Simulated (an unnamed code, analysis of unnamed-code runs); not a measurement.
## A hop of S in Y4S3N2 (C2/m), charge 0

Aim: the barrier of one jump in Y4S3N2 (C2/m) at charge 0: V_S hop (3.9 Å). The model is a cell of 54 host atoms with 1 S taken out; S is the atom that moves.

Main program and level: unnamed code; plane-wave PAW DFT, PBEsol; nudged elastic band between two relaxed defect structures.

### Step 1. Starting point

The cell holds 53 atoms: 24 Y, 17 S and 12 N. Cell: a = 12.778 Å, b = 11.374 Å, c = 9.763 Å, α = 90.0°, β = 128.5°, γ = 90.0°. It derives from Y4S3N2 (space group C2/m). Nearest the centre at fractional (0.250, 0.583, 1.000): S46 at 1.93 Å, Y25 at 2.09 Å, Y40 at 2.09 Å, S29 at 3.30 Å, S48 at 3.30 Å, S44 at 3.33 Å, S28 at 3.33 Å, Y42 at 3.40 Å.

As a file:

```xyz
53
Lattice="12.7781 0.0000 -0.0248 0.0000 11.3745 0.0000 -6.0606 0.0000 7.6537" Properties=species:S:1:pos:R:3 pbc="T T T"
Y    -0.6153    1.8957    4.9602
Y     5.7738    0.0000    4.9478
Y     0.9438    0.0000    2.6811
Y     7.3328    1.8957    2.6687
Y     4.6955    0.0000    1.0893
Y    11.0845    1.8957    1.0769
Y    -4.3670    1.8957    6.5520
Y     2.0220    0.0000    6.5396
S     0.0000    0.0000    0.0000
S     6.3891    1.8957   -0.0124
S    -2.5264    0.0000    5.9982
S     3.8626    1.8957    5.9858
S     2.8549    1.8957    1.6431
S     9.2440    0.0000    1.6307
N    -0.3467    1.8957    2.7567
N     6.0423    0.0000    2.7443
N     0.6752    0.0000    4.8846
N     7.0643    1.8957    4.8722
Y    -0.6153    5.6872    4.9602
Y     5.7738    3.7915    4.9478
Y     0.9438    3.7915    2.6811
Y     7.3328    5.6872    2.6687
Y     4.6955    3.7915    1.0893
Y    11.0845    5.6872    1.0769
Y    -4.3670    5.6872    6.5520
Y     2.0220    3.7915    6.5396
S     0.0000    3.7915    0.0000
S     6.3891    5.6872   -0.0124
S    -2.5264    3.7915    5.9982
S     3.8626    5.6872    5.9858
S     9.2440    3.7915    1.6307
N    -0.3467    5.6872    2.7567
N     6.0423    3.7915    2.7443
N     0.6752    3.7915    4.8846
N     7.0643    5.6872    4.8722
Y    -0.6153    9.4787    4.9602
Y     5.7738    7.5830    4.9478
Y     0.9438    7.5830    2.6811
Y     7.3328    9.4787    2.6687
Y     4.6955    7.5830    1.0893
Y    11.0845    9.4787    1.0769
Y    -4.3670    9.4787    6.5520
Y     2.0220    7.5830    6.5396
S     0.0000    7.5830    0.0000
S     6.3891    9.4787   -0.0124
S    -2.5264    7.5830    5.9982
S     3.8626    9.4787    5.9858
S     2.8549    9.4787    1.6431
S     9.2440    7.5830    1.6307
N    -0.3467    9.4787    2.7567
N     6.0423    7.5830    2.7443
N     0.6752    7.5830    4.8846
N     7.0643    9.4787    4.8722
```

The cell's shortest repeat is 9.8 Å.

### Step 2. Relaxation of the start point, charge 0

The ends come first: from an unrelaxed start the top is counted from too high an energy, and the barrier comes out too low. Small random displacements break the symmetry of the ideal sites, so that the defect can distort if it gains by it.

File q0.start/input.yaml:

```yaml
crystal:
  lattice:
    - [12.77813411, 0.0, -0.02476517]
    - [0.0, 11.37446657, 0.0]
    - [-6.06062451, 0.0, 7.65368011]
  atoms:
    - { symbol: "Y", position: [0.25962613, 0.16666667, 0.64891759] }
    - { symbol: "Y", position: [0.75962613, 0.0, 0.64891759] }
    - { symbol: "Y", position: [0.24037387, 0.0, 0.35108241] }
    - { symbol: "Y", position: [0.74037387, 0.16666667, 0.35108241] }
    - { symbol: "Y", position: [0.43563346, 0.0, 0.14373378] }
    - { symbol: "Y", position: [0.93563346, 0.16666667, 0.14373378] }
    - { symbol: "Y", position: [0.06436654, 0.16666667, 0.85626622] }
    - { symbol: "Y", position: [0.56436654, 0.0, 0.85626622] }
    - { symbol: S, position: [0.0, 0.0, 0.0] }
    - { symbol: S, position: [0.5, 0.16666667, 0.0] }
    - { symbol: S, position: [0.17425595, 0.0, 0.78426088] }
    - { symbol: S, position: [0.67425595, 0.16666667, 0.78426088] }
    - { symbol: S, position: [0.32574405, 0.16666667, 0.21573912] }
    - { symbol: S, position: [0.82574405, 0.0, 0.21573912] }
    - { symbol: "N", position: [0.14391518, 0.16666667, 0.36064226] }
    - { symbol: "N", position: [0.64391518, 0.0, 0.36064226] }
    - { symbol: "N", position: [0.35608482, 0.0, 0.63935774] }
    - { symbol: "N", position: [0.85608482, 0.16666667, 0.63935774] }
    - { symbol: "Y", position: [0.25962613, 0.5, 0.64891759] }
    - { symbol: "Y", position: [0.75962613, 0.33333333, 0.64891759] }
    - { symbol: "Y", position: [0.24037387, 0.33333333, 0.35108241] }
    - { symbol: "Y", position: [0.74037387, 0.5, 0.35108241] }
    - { symbol: "Y", position: [0.43563346, 0.33333333, 0.14373378] }
    - { symbol: "Y", position: [0.93563346, 0.5, 0.14373378] }
    - { symbol: "Y", position: [0.06436654, 0.5, 0.85626622] }
    - { symbol: "Y", position: [0.56436654, 0.33333333, 0.85626622] }
    - { symbol: S, position: [0.0, 0.33333333, 0.0] }
    - { symbol: S, position: [0.5, 0.5, 0.0] }
    - { symbol: S, position: [0.17425595, 0.33333333, 0.78426088] }
    - { symbol: S, position: [0.67425595, 0.5, 0.78426088] }
    - { symbol: S, position: [0.82574405, 0.33333333, 0.21573912] }
    - { symbol: "N", position: [0.14391518, 0.5, 0.36064226] }
    - { symbol: "N", position: [0.64391518, 0.33333333, 0.36064226] }
    - { symbol: "N", position: [0.35608482, 0.33333333, 0.63935774] }
    - { symbol: "N", position: [0.85608482, 0.5, 0.63935774] }
    - { symbol: "Y", position: [0.25962613, 0.83333333, 0.64891759] }
    - { symbol: "Y", position: [0.75962613, 0.66666667, 0.64891759] }
    - { symbol: "Y", position: [0.24037387, 0.66666667, 0.35108241] }
    - { symbol: "Y", position: [0.74037387, 0.83333333, 0.35108241] }
    - { symbol: "Y", position: [0.43563346, 0.66666667, 0.14373378] }
    - { symbol: "Y", position: [0.93563346, 0.83333333, 0.14373378] }
    - { symbol: "Y", position: [0.06436654, 0.83333333, 0.85626622] }
    - { symbol: "Y", position: [0.56436654, 0.66666667, 0.85626622] }
    - { symbol: S, position: [0.0, 0.66666667, 0.0] }
    - { symbol: S, position: [0.5, 0.83333333, 0.0] }
    - { symbol: S, position: [0.17425595, 0.66666667, 0.78426088] }
    - { symbol: S, position: [0.67425595, 0.83333333, 0.78426088] }
    - { symbol: S, position: [0.32574405, 0.83333333, 0.21573912] }
    - { symbol: S, position: [0.82574405, 0.66666667, 0.21573912] }
    - { symbol: "N", position: [0.14391518, 0.83333333, 0.36064226] }
    - { symbol: "N", position: [0.64391518, 0.66666667, 0.36064226] }
    - { symbol: "N", position: [0.35608482, 0.66666667, 0.63935774] }
    - { symbol: "N", position: [0.85608482, 0.83333333, 0.63935774] }
basis:
  ecutwfc: 420
  xc_grid: 2
hamiltonian:
  xc: pbesol
kpoints:
  mp_grid: { grid: [1, 1, 1], shift: [0.25, 0.25, 0.25] }
scf:
  occupations: { method: fixed }
  max_iter: 100
output:
  forces: true
relax:
  f_tol: 0.02
  max_steps: 70
  random_displacement: { amplitude: 0.03, seed: 7378 }
```

Launch:

```
$ dft run input.yaml --threads 32 --pin off --max-ram 84787MiB --backend cuda --events-out ev --progress --plain --runs-dir out --max-vram 78GiB
```

The program printed:

```text
[...]
Engine: dft, aarch64-unknown-linux-gnu
[...]
Pseudopotential: Y, paw, valence charge 11, recommended cutoff 420 eV (normal), Y.paw
Pseudopotential: S, paw, valence charge 6, recommended cutoff 420 eV (normal), S.paw
Pseudopotential: N, paw, valence charge 5, recommended cutoff 420 eV (normal), N.paw
Functional definition: PBEsol
[...]
Crystal: 53 atoms, lattice volume = 1110.713 Å³
Basis set: ecut = 420 eV, 21699 PW (Γ), exchange–correlation on 180×160×144 points (8 copies of the dense FFT grid, shifted against one another)
Bands: 266, of which v1, the nominal top of the filled ones, is band 213 counted from 1 (212 counted from 0)
[...]
k-points: 1
[...]
SCF 1 converged in 8 iterations: F = -110771.323299 eV  dr2 = 3.36e-6
[...]
relax step   1: F+E_penalty+E_count = -110771.32329862 eV  Δ(F+E_penalty+E_count) = +0.000e0 eV  max|allowed force component| = 6.062e-1 eV/Å  Δτ_max = 0.0000 Å  (8 SCF iters, dr2 threshold 1.00e-5 eV [...]
[...]
SCF iter   2: F=—  HF=-110771.055551 eV  |F-HF|=—  |Δ(HF+E_count)|=   2.27e-1  Δρ=3.91e-3  dr2=2.81e-1  ethr=4.49e-4  ⟨swp⟩=2.0  Hψ=255  notcnv=0  defer=51
[...]
SCF iter   8: F=-110771.011933 eV  HF=-110771.011938 eV  |F-HF|=4.65e-6  |Δ(HF+E_count)|=   5.06e-6  Δρ=2.26e-5  dr2=8.52e-6  ethr=5.39e-9  ⟨swp⟩=4.0  Hψ=700  notcnv=0
[...]
SCF 3 converged in 10 iterations: F = -110771.595515 eV  dr2 = 2.77e-8
[...]
SCF 5 converged in 7 iterations: F = -110771.602394 eV  dr2 = 3.26e-8
[...]
relax step   5: F+E_penalty+E_count = -110771.60239383 eV  Δ(F+E_penalty+E_count) = -7.738e-4 eV  max|allowed force component| = 1.198e-2 eV/Å  Δτ_max = 0.0058 Å  (7 SCF iters, accepted)
SCF converged after 7 iterations
[...]
--- Relaxed structure (5 steps of the walk, 4 accepted, 0 SCFs on fresh bases) ---
[...]
```

It took 3.4 s on 1 × NVIDIA GB200 with 32 threads of Arm Neoverse V2, shared host; peak memory 1.4 GiB; 11 s of CPU time.

Relaxation path:

```csv
step,energy less that of the first step (eV),largest force component (eV/Å)
1,0.0000,0.6062
2,0.3114,0.8086
3,-0.2722,0.1273
4,-0.2783,0.0389
5,-0.2791,0.0120
```

Relaxation step 2 was tried and not accepted.

The atoms that moved most (Å, from the sites as typed, ahead of the random displacement, the mean shift of all atoms taken out):

```csv
atom,dx,dy,dz,length
N32,0.051,0.000,-0.016,0.054
S13,0.004,0.025,0.033,0.042
S48,0.008,-0.021,0.030,0.037
Y21,-0.008,-0.029,0.012,0.033
Y25,-0.003,0.002,-0.032,0.032
Y38,-0.001,0.029,0.010,0.031
S31,0.012,0.004,0.026,0.029
S49,0.010,-0.003,0.025,0.027
```

Neighbours of S46 at the end:

```csv
atom,distance (Å)
Y25,2.694
Y42,2.697
Y36,2.872
Y19,2.886
Y40,2.995
N52,3.381
S29,3.789
S11,3.793
S45,3.802
S28,3.809
```

This step gave:

```
free energy                                                                                       : -110771.6024 eV
r.m.s. move of the farther half of the atoms                                                      : 0.01384 Å
largest move from the ideal geometry of this structure, a common shift of the far atoms taken out : 0.05459 Å
```

The relaxation gained 0.279 eV and ended with a largest force component of 0.012 eV/Å.

### Step 3. Relaxation of the end point, charge 0

The end point is relaxed in the same cell and settings, so that the two energies compare. Atoms more than 3.2 Å from the middle of the hop start where the first relaxation left them, the nearer ones on or close to their ideal places, with small random displacements.

File q0.end/input.yaml:

```yaml
crystal:
  lattice:
    - [12.77813411, 0.0, -0.02476517]
    - [0.0, 11.37446657, 0.0]
    - [-6.06062451, 0.0, 7.65368011]
  atoms:
    - { symbol: "Y", position: [0.25938064, 0.1668152, 0.64957479] }
    - { symbol: "Y", position: [0.75900508, 0.0001733, 0.64832792] }
    - { symbol: "Y", position: [0.24051085, -0.00043809, 0.35168218] }
    - { symbol: "Y", position: [0.74030852, 0.1668549, 0.35083039] }
    - { symbol: "Y", position: [0.43554654, -0.00011963, 0.14429044] }
    - { symbol: "Y", position: [0.9345131, 0.16683527, 0.14230653] }
    - { symbol: "Y", position: [0.06380193, 0.16715095, 0.85473435] }
    - { symbol: "Y", position: [0.56419655, -0.00013495, 0.8564011] }
    - { symbol: S, position: [0.00012123, 0.00024372, -0.0003384] }
    - { symbol: S, position: [0.49941902, 0.16808023, 0.0004593] }
    - { symbol: S, position: [0.17415428, 5.489e-05, 0.78406243] }
    - { symbol: S, position: [0.67302798, 0.1662975, 0.78192628] }
    - { symbol: S, position: [0.32797506, 0.16887005, 0.21973022] }
    - { symbol: S, position: [0.82723821, 0.0001726, 0.21836238] }
    - { symbol: "N", position: [0.14376427, 0.16725547, 0.35940242] }
    - { symbol: "N", position: [0.64387995, 8.98e-06, 0.35918371] }
    - { symbol: "N", position: [0.35541573, 8.82e-06, 0.64015652] }
    - { symbol: "N", position: [0.85544675, 0.16677117, 0.63926624] }
    - { symbol: "Y", position: [0.25958303, 0.50023761, 0.64754644] }
    - { symbol: "Y", position: [0.7585723, 0.33319777, 0.64849232] }
    - { symbol: "Y", position: [0.24040553, 0.33073624, 0.35236661] }
    - { symbol: "Y", position: [0.73895488, 0.49981095, 0.3497403] }
    - { symbol: "Y", position: [0.43499561, 0.33322967, 0.14205661] }
    - { symbol: "Y", position: [0.93727651, 0.50007715, 0.14352687] }
    - { symbol: "Y", position: [0.06436654, 0.5, 0.85626622] }
    - { symbol: "Y", position: [0.56428066, 0.33368461, 0.85682849] }
    - { symbol: S, position: [0.00131337, 0.33360143, -0.00056753] }
    - { symbol: S, position: [0.49902001, 0.50004533, -0.00193529] }
    - { symbol: S, position: [0.17331054, 0.33347153, 0.78240652] }
    - { symbol: S, position: [0.67478135, 0.49984369, 0.78369381] }
    - { symbol: S, position: [0.82812995, 0.33365091, 0.21880142] }
    - { symbol: "N", position: [0.146802, 0.49997057, 0.3581617] }
    - { symbol: "N", position: [0.642707, 0.33379453, 0.35943757] }
    - { symbol: "N", position: [0.35566365, 0.33276808, 0.63981789] }
    - { symbol: "N", position: [0.85519683, 0.50025109, 0.63844816] }
    - { symbol: "Y", position: [0.25931438, 0.83312218, 0.64950343] }
    - { symbol: "Y", position: [0.75840271, 0.66677931, 0.64845035] }
    - { symbol: "Y", position: [0.24078022, 0.66922599, 0.35204772] }
    - { symbol: "Y", position: [0.74032005, 0.83279572, 0.3510315] }
    - { symbol: "Y", position: [0.43563346, 0.66666667, 0.14373378] }
    - { symbol: "Y", position: [0.93430329, 0.83320138, 0.14188692] }
    - { symbol: "Y", position: [0.06375543, 0.83312556, 0.85474077] }
    - { symbol: "Y", position: [0.56451379, 0.66590728, 0.85665345] }
    - { symbol: S, position: [0.00141067, 0.66660872, -0.00030898] }
    - { symbol: S, position: [0.49917281, 0.83205916, 0.00034692] }
    - { symbol: S, position: [0.325575, 0.5, 1.215661] }
    - { symbol: S, position: [0.67426881, 0.83357911, 0.78384196] }
    - { symbol: S, position: [0.32812738, 0.83150001, 0.2193469] }
    - { symbol: S, position: [0.8279332, 0.66641218, 0.21863037] }
    - { symbol: "N", position: [0.14372855, 0.83260466, 0.35925363] }
    - { symbol: "N", position: [0.64251657, 0.66602153, 0.35913548] }
    - { symbol: "N", position: [0.35591929, 0.66716208, 0.63971995] }
    - { symbol: "N", position: [0.85538218, 0.83343167, 0.63926358] }
basis:
  ecutwfc: 420
  xc_grid: 2
hamiltonian:
  xc: pbesol
kpoints:
  mp_grid: { grid: [1, 1, 1], shift: [0.25, 0.25, 0.25] }
scf:
  occupations: { method: fixed }
  max_iter: 100
output:
  forces: true
relax:
  f_tol: 0.02
  max_steps: 70
  random_displacement: { amplitude: 0.01, seed: 7378 }
```

The program printed:

```text
[...]
Crystal: 53 atoms, lattice volume = 1110.713 Å³
Basis set: ecut = 420 eV, 21699 PW (Γ), exchange–correlation on 180×160×144 points (8 copies of the dense FFT grid, shifted against one another)
Bands: 266, of which v1, the nominal top of the filled ones, is band 213 counted from 1 (212 counted from 0)
[...]
k-points: 1
[...]
SCF iter   1: F=—  HF=-110771.882494 eV  |F-HF|=—  |Δ(HF+E_count)|=         —  Δρ=8.14e-3  dr2=1.55e0  ethr=1.77e-3  ⟨swp⟩=4.0  Hψ=855  notcnv=0  defer=51
[...]
SCF iter   2: F=—  HF=-110771.592846 eV  |F-HF|=—  |Δ(HF+E_count)|=   2.90e-1  Δρ=3.35e-3  dr2=3.36e-1  ethr=3.64e-4  ⟨swp⟩=2.0  Hψ=386  notcnv=0  defer=51
[...]
SCF 1 converged in 8 iterations: F = -110771.506006 eV  dr2 = 3.91e-6
[...]
relax step   1: F+E_penalty+E_count = -110771.50600629 eV  Δ(F+E_penalty+E_count) = +0.000e0 eV  max|allowed force component| = 3.340e-1 eV/Å  Δτ_max = 0.0000 Å  (8 SCF iters, dr2 threshold 1.00e-5 eV [...]
[...]
SCF 8 converged in 2 iterations: F = -110771.602553 eV  dr2 = 1.70e-8
[...]
SCF converged after 2 iterations
[...]
--- Relaxed structure (8 steps of the walk, 7 accepted, 0 SCFs on fresh bases) ---
[...]
```

Wall time 4.4 s (1 × NVIDIA GB200 with 32 threads); peak memory 1.4 GiB; 16 s of CPU time.

Step by step:

```csv
step,energy less that of the first step (eV),largest force component (eV/Å)
1,0.0000,0.3340
2,0.0369,0.4811
3,-0.0923,0.0615
4,-0.0962,0.0217
5,-0.0963,0.0237
6,-0.0963,0.0225
7,-0.0965,0.0030
8,-0.0965,0.0030
```

Relaxation step 2 was tried and not accepted.

The atoms that moved most (Å, from the sites as typed, ahead of the random displacement, the mean shift of all atoms taken out):

```csv
atom,dx,dy,dz,length
N52,-0.048,-0.006,0.012,0.050
N32,-0.046,-0.005,0.012,0.048
S13,-0.003,-0.026,-0.032,0.041
Y36,0.015,0.033,-0.019,0.041
Y21,0.017,0.032,-0.018,0.041
S11,-0.002,-0.025,-0.031,0.040
Y19,-0.006,-0.032,-0.001,0.033
Y38,-0.006,-0.031,-0.001,0.032
```

Neighbours of S46 at the end:

```csv
atom,distance (Å)
Y40,2.694
Y23,2.696
Y21,2.871
Y38,2.886
Y25,2.993
N32,3.381
S48,3.789
S13,3.793
S27,3.801
S44,3.808
```

Read from the output:

| Property | Result |
| --- | --- |
| free energy | -110771.6026 eV |
| r.m.s. move of the farther half of the atoms | 0.01379 Å |
| largest move from the ideal geometry of this structure, a common shift of the far atoms taken out | 0.05531 Å |

The relaxation gained 0.097 eV and ended with a largest force component of 0.0030 eV/Å. The end lies within 1 meV of the start.

(Part 1 of 3 ends here.)

[Logs are printed without paths, hosts, clocks, repeated set-up lines and the standing remarks that a program may print on its own settings, such as how far it seeks lower states.]

[Hosts, paths, dates, database ids (printed as entryN), source tags and the programs' standing remarks are cut or masked in the printed files.]
